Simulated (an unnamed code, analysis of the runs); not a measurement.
# A homologous series of junctions, from SiH2(OSiH2)1 chain with thiolate ends, between Au (111) faces with adatoms, part 2 of 2

Wanted: G and thermopower along the series, and a fit against length.

unnamed code; DFT PBE, plane waves, PAW; relaxation of a junction, electrodes held but for their tips (the session's first sound run).

So far, conductance at 300 K, interpolated from T(E) (G₀): step 4 (conductance and thermopower from T(E), 56 atoms) 0.00285.

### Step 8. Relaxation of the scattering region, 64 atoms, molecule siloxane 3, thiolate ends, units 3

This step: DFT PBE, plane waves, PAW; relaxation of a junction, electrodes held but for their tips (unnamed code).

System of this step: SiH2(OSiH2)3 chain with thiolate ends, between Au (111) faces with adatoms. The cell holds 64 atoms: 47 Au, 2 S, 4 Si, 3 O and 8 H. Its edges and angles: a = 8.825 Å, b = 8.825 Å, c = 28.667 Å, α = 90.0°, β = 90.0°, γ = 60.0°. Electrodes: Au (111) 3x3 face with an adatom; the apex atoms were set 14.593 Å apart; the free molecule is S[SiH2]O[SiH2]O[SiH2]O[SiH2]S. Regions: lower lead, 28 atoms (28 Au); bridge, 17 atoms (2 S, 4 Si, 3 O and 8 H); upper lead, 19 atoms (19 Au). The structure is stacked along c, and the current runs across the ab planes.

The input, input.yaml:

```yaml
crystal:
  lattice:
    - [8.8246926292, 0.0, 0.0]
    - [4.4123463146, 7.6424079975, 0.0]
    - [0.0, 0.0, 28.6669294257]
  atoms:
    - { symbol: Au, position: [0.833333333, 0.833333333, 0.0] }
    - { symbol: Au, position: [0.833333333, 0.166666667, 0.0] }
    - { symbol: Au, position: [0.833333333, 0.5, 0.0] }
    - { symbol: Au, position: [0.166666667, 0.833333333, 0.0] }
    - { symbol: Au, position: [0.166666667, 0.166666667, 0.0] }
    - { symbol: Au, position: [0.166666667, 0.5, 0.0] }
    - { symbol: Au, position: [0.5, 0.833333333, 0.0] }
    - { symbol: Au, position: [0.5, 0.166666667, 0.0] }
[... 52 atom lines left out ...]
    - { symbol: Au, position: [0.722222222, 0.055555556, 0.916217845] }
    - { symbol: Au, position: [0.055555556, 0.388888889, 0.916217845] }
    - { symbol: Au, position: [0.055555556, 0.722222222, 0.916217845] }
    - { symbol: Au, position: [0.055555556, 0.055555556, 0.916217845] }
kpoints:
  mp_grid: { grid: [2, 2, 1] }
scf:
  occupations: { method: fermi_dirac, width: 0.1 }
hamiltonian:
  xc: pbe
relax:
  constraints:
    - { sites: [0, 1, 2, 3, 4, 5, 6, 7, 8, 9, 10, 11, 12, 13, 14, 15, 16, 17, 18, 19, 20, 21, 22, 23, 24, 25, 26, 46, 47, 48, 49, 50, 51, 52, 53, 54, 55, 56, 57, 58, 59, 60, 61, 62, 63] }
  f_tol: 0.05
  max_steps: 35
```

Launch:

```bash
dft run input.yaml --threads 16 --pin off --max-ram 61440MiB --backend cuda --events-out ev --progress --plain --runs-dir out
```

Wall time 12 s (1 × NVIDIA GB200 with 16 threads of Arm Neoverse V2, shared host); peak memory 1.8 GiB.

Relaxation path:

| step | energy less that of the first step (eV) | largest force component (eV/Å) |
| --- | --- | --- |
| 1 | 0.0000 | 0.3335 |
| 2 | -0.0891 | 0.4594 |
| 3 | -0.1224 | 0.1170 |
| 4 | -0.1343 | 0.1637 |
| 5 | -0.1397 | 0.0800 |
| 6 | -0.1418 | 0.0463 |
| 7 | -0.1433 | 0.0702 |
| 8 | -0.1443 | 0.0470 |
| 9 | -0.1449 | 0.0346 |
| 10 | -0.1458 | 0.0475 |

The atoms that moved most (Å):

| atom | dx | dy | dz | length |
| --- | --- | --- | --- | --- |
| H44 | -0.730 | 0.050 | -0.171 | 0.751 |
| H45 | -0.552 | 0.185 | -0.464 | 0.745 |
| Si36 | -0.568 | 0.084 | -0.198 | 0.607 |
| S37 | -0.588 | 0.059 | -0.126 | 0.604 |
| H42 | -0.361 | 0.146 | 0.098 | 0.402 |
| O35 | -0.367 | 0.043 | -0.128 | 0.391 |
| H43 | -0.280 | 0.065 | 0.056 | 0.293 |
| Si34 | -0.276 | 0.071 | 0.013 | 0.285 |

The largest force component on a free atom ends at 0.048 eV/Å, under the limit of 0.05. The apex atoms end 14.68 Å apart, and their nearest bridge atoms lie at 2.29 Å (Au–S) and 2.29 Å (Au–S).

### Step 9. Transmission between the leads, 64 atoms, molecule siloxane 3, thiolate ends, units 3

This step: DFT PBE, plane waves, PAW; transmission of a junction between electrodes (unnamed code).

Edit input.yaml of step 8 so:

```diff
@@ -33,21 +33,21 @@
     - { symbol: Au, position: [0.722222222, 0.722222222, 0.16756431] }
-    - { symbol: Au, position: [0.5, 0.5, 0.245481714] }
-    - { symbol: S, position: [0.453896464, 0.459456612, 0.323245484] }
-    - { symbol: Si, position: [0.683019856, 0.45311017, 0.349837112] }
-    - { symbol: O, position: [0.688848231, 0.426970929, 0.40682826] }
-    - { symbol: Si, position: [0.820967025, 0.401164445, 0.450538193] }
-    - { symbol: O, position: [0.732162105, 0.396389521, 0.500679259] }
-    - { symbol: Si, position: [0.787271807, 0.363248187, 0.556255165] }
[... 28 atom lines left out ...]
+    - { symbol: H, position: [0.6136655745, 0.2095091035, 0.6546304489] }
+    - { symbol: H, position: [0.3182462601, 0.4330317122, 0.6306551094] }
+    - { symbol: Au, position: [0.4967097148, 0.5009532761, 0.7560725909] }
     - { symbol: Au, position: [0.277777778, 0.277777778, 0.83243569] }
@@ -71,3 +71,3 @@
 kpoints:
-  mp_grid: { grid: [2, 2, 1] }
+  mp_grid: { grid: [4, 4, 1] }
 scf:
@@ -76,6 +76,7 @@
   xc: pbe
-relax:
-  constraints:
-    - { sites: [0, 1, 2, 3, 4, 5, 6, 7, 8, 9, 10, 11, 12, 13, 14, 15, 16, 17, 18, 19, 20, 21, 22, 23, 24, 25, 26, 46, 47, 48, 49, 50, 51, 52, 53, 54, 55, 56, 57, 58, 59, 60, 61, 62, 63] }
-  f_tol: 0.05
-  max_steps: 35
+output:
+  transmission: { leads: [[55, 8]], e_range: [-1.0, 1.0], de: 0.05, kmesh: [4, 4] }
+  dos: { projected: true, e_range: [-5, 4] }
+  write_potential: true
+  write_density: true
+  volumetric_format: npy
```

Run time: 67 s. Hardware: 1 × NVIDIA GB200 with 16 threads; peak memory 17 GiB.

Table of transmission, one spin by energy, zero at the Fermi level:

energy (eV), transmission, one spin and a bar:
```
   -1.000    0.00004 ##############
   -0.950    0.00003 ###########
   -0.850    0.00002 #######
   -0.800    0.00002 ######
   -0.700    0.00001 #####
   -0.650    0.00001 #####
   -0.600    0.00001 #####
   -0.500    0.00003 ###########
   -0.450    0.00005 #####################
   -0.400    0.00008 ##############################
   -0.300    0.00002 #######
   -0.250    0.00001 ####
   -0.150    0.00001 ####
   -0.100    0.00002 #########
   -0.050    0.00000 #
    0.000    0.00000 #
    0.050    0.00000 
    0.100    0.00000 
    0.150    0.00000 
    0.250    0.00000 
    0.300    0.00000 
    0.400    0.00001 ###
    0.450    0.00000 ##
    0.500    0.00000 
    0.600    0.00000 
    0.650    0.00000 
    0.700    0.00000 
    0.800    0.00000 
    0.850    0.00000 
    0.950    0.00000 
    1.000    0.00000
```

The transmission at the computed energy nearest the Fermi level is 1.7e-6. This chain holds gauche bonds, so it is not the stretched conformer. The lead's Hamiltonian steps by 37.9 meV, which the program calls too much for a lead.

### Step 10. The series together

Times are for 1 × NVIDIA GB200 with 16 threads of Arm Neoverse V2, shared host. The runs compared:

| no. | molecule | units | transmission at the energy nearest the Fermi level, one spin | step of the lead's Hamiltonian (meV) | conductance at 300 K (G₀) | time | memory (GiB) |
| --- | --- | --- | --- | --- | --- | --- | --- |
| 1 | siloxane 1, thiolate ends | 1 | 0.002047 | 37.9 | 0.002851 | 61 s | 16 |
| 2 | siloxane 2, thiolate ends | 2 | 4.05e-5 | 37.6 | 4.59e-5 | 64 s | 17 |
| 3 | siloxane 3, thiolate ends | 3 | 1.68e-6 | 37.9 | 2.77e-6 | 67 s | 17 |

The runs together. Table of transmission by energy, zero at the Fermi level:

| energy (eV) | siloxane 1, thiolate ends, 1 | siloxane 2, thiolate ends, 2 | siloxane 3, thiolate ends, 3 |
| --- | --- | --- | --- |
| -1.000 | 0.0186 | 6.4e-4 | 3.6e-5 |
| -0.950 | 0.0146 | 4.7e-4 | 2.9e-5 |
| -0.900 | 0.0116 | 3.6e-4 | 2.3e-5 |
| -0.850 | 0.00941 | 2.9e-4 | 1.9e-5 |
| -0.800 | 0.00776 | 2.5e-4 | 1.6e-5 |
| -0.750 | 0.00655 | 2.2e-4 | 1.4e-5 |
| -0.700 | 0.00569 | 2.1e-4 | 1.3e-5 |
| -0.600 | 0.00537 | 2.5e-4 | 1.4e-5 |
| -0.550 | 0.00694 | 3.1e-4 | 1.7e-5 |
| -0.500 | 0.0131 | 4.3e-4 | 2.8e-5 |
| -0.450 | 0.0361 | 6.1e-4 | 5.4e-5 |
| -0.400 | 0.0797 | 6.8e-4 | 7.7e-5 |
| -0.350 | 0.0554 | 5.0e-4 | 4.2e-5 |
| -0.300 | 0.0252 | 3.1e-4 | 1.9e-5 |
| -0.250 | 0.0116 | 1.9e-4 | 9.2e-6 |
| -0.200 | 0.00686 | 1.4e-4 | 6.2e-6 |
| -0.150 | 0.0104 | 1.2e-4 | 1.1e-5 |
| -0.100 | 0.0176 | 1.1e-4 | 2.3e-5 |
| -0.050 | 0.00233 | 5.4e-5 | 2.0e-6 |
| 0.000 | 0.00205 | 4.0e-5 | 1.7e-6 |
| 0.050 | 0.00169 | 3.4e-5 | 1.3e-6 |
| 0.100 | 0.00158 | 3.0e-5 | 1.1e-6 |
| 0.150 | 0.0015 | 2.6e-5 | 9.9e-7 |
| 0.200 | 0.00140 | 2.4e-5 | 8.6e-7 |
| 0.250 | 0.00127 | 2.1e-5 | 7.0e-7 |
| 0.300 | 0.00159 | 2.2e-5 | 8.5e-7 |
| 0.350 | 0.00268 | 3.1e-5 | 2.0e-6 |
| 0.400 | 0.0140 | 7.7e-5 | 8.5e-6 |
| 0.450 | 0.00731 | 4.6e-5 | 4.7e-6 |
| 0.500 | 8.3e-4 | 1.4e-5 | 3.1e-7 |
| 0.550 | 7.0e-4 | 1.2e-5 | 2.2e-7 |
| 0.600 | 7.0e-4 | 1.1e-5 | 1.9e-7 |
| 0.700 | 6.9e-4 | 1.1e-5 | 1.7e-7 |
| 0.750 | 7.0e-4 | 1.1e-5 | 1.6e-7 |
| 0.800 | 7.1e-4 | 1.1e-5 | 1.5e-7 |
| 0.850 | 7.2e-4 | 1.2e-5 | 1.4e-7 |
| 0.900 | 7.4e-4 | 1.2e-5 | 1.4e-7 |
| 0.950 | 7.6e-4 | 1.2e-5 | 1.4e-7 |
| 1.000 | 7.8e-4 | 1.2e-5 | 1.3e-7 |

### Step 11. Conductance and thermopower from T(E), 64 atoms

This step: Landauer integrals over the computed T(E), interpolated linearly between its energies (analysis of the runs above).

T(E) held rigid; rough near sharp steps of T(E). Conductance at 300 K against shift of the leads' level:

| shift of the leads' level (eV) | conductance at 300 K (G₀) |
| --- | --- |
| -0.650 | 1.3e-5 |
| -0.600 | 1.5e-5 |
| -0.550 | 2.1e-5 |
| -0.500 | 3.3e-5 |
| -0.450 | 5.0e-5 |
| -0.400 | 5.7e-5 |
| -0.350 | 4.3e-5 |
| -0.300 | 2.4e-5 |
| -0.250 | 1.3e-5 |
| -0.200 | 9.8e-6 |
| -0.150 | 1.2e-5 |
| -0.100 | 1.3e-5 |
| -0.050 | 7.2e-6 |
| 0.000 | 2.8e-6 |
| 0.050 | 1.5e-6 |
| 0.100 | 1.2e-6 |
| 0.150 | 1.0e-6 |

The thermopower is 135 μV/K. The Lorenz ratio is 1.41, where the Wiedemann-Franz law gives 1. These values rest on a semilocal level alignment and on the mesh across the current. Moving the level by up to 0.1 eV either way gives 29 to 135 μV/K.

### Step 12. Summary of results

| Property | Result |
| --- | --- |
| conductance, SiH2(OSiH2)1 chain with thiolate ends | 0.00285 G₀ |
| thermopower, SiH2(OSiH2)1 chain with thiolate ends | 100 μV/K |
| conductance, SiH2(OSiH2)2 chain with thiolate ends | 4.6e-5 G₀ |
| thermopower, SiH2(OSiH2)2 chain with thiolate ends | 48.8 μV/K |
| conductance, SiH2(OSiH2)3 chain with thiolate ends | 2.8e-6 G₀ |
| thermopower, SiH2(OSiH2)3 chain with thiolate ends | 135 μV/K |

**Reading.** Semilocal functionals put a molecule's frontier levels too near the Fermi level, so conductances off resonance usually come out too high. The energy step of 0.05 eV was too wide for the program's own thermal average, so the values at 300 K come from a linear interpolation of T(E) and are rough where T(E) is steep. The mesh of 4 × 4 points across the current is coarse: where the lead's channel count steps, T(E) can show bumps that belong to the mesh. Transport is coherent and elastic here: the atoms are frozen, so scattering by vibrations plays no part. The SiH2(OSiH2)2 chain with thiolate ends is not all-trans: 1 backbone bond is gauche, so it is another conformer than a stretched chain, and no decay constant is fitted. The SiH2(OSiH2)3 chain with thiolate ends is not all-trans: 1 backbone bond is gauche, so it is another conformer than a stretched chain, and no decay constant is fitted. Spin-orbit coupling is left out, which matters for the bands of heavy atoms. In 3 runs the program finds the step of the lead's Hamiltonian too large, so longer leads may change the transmission. A cell with an odd number of electrons ran without spin; a level of the scatterer near the Fermi level could split if spin were allowed.

[Logs are printed without paths, hosts, clocks, repeated set-up lines and the standing remarks that a program may print on its own settings, such as how far it seeks lower states.]

[Hosts, paths, dates, database ids (printed as entryN), source tags and the programs' standing remarks are cut or masked in the printed files.]
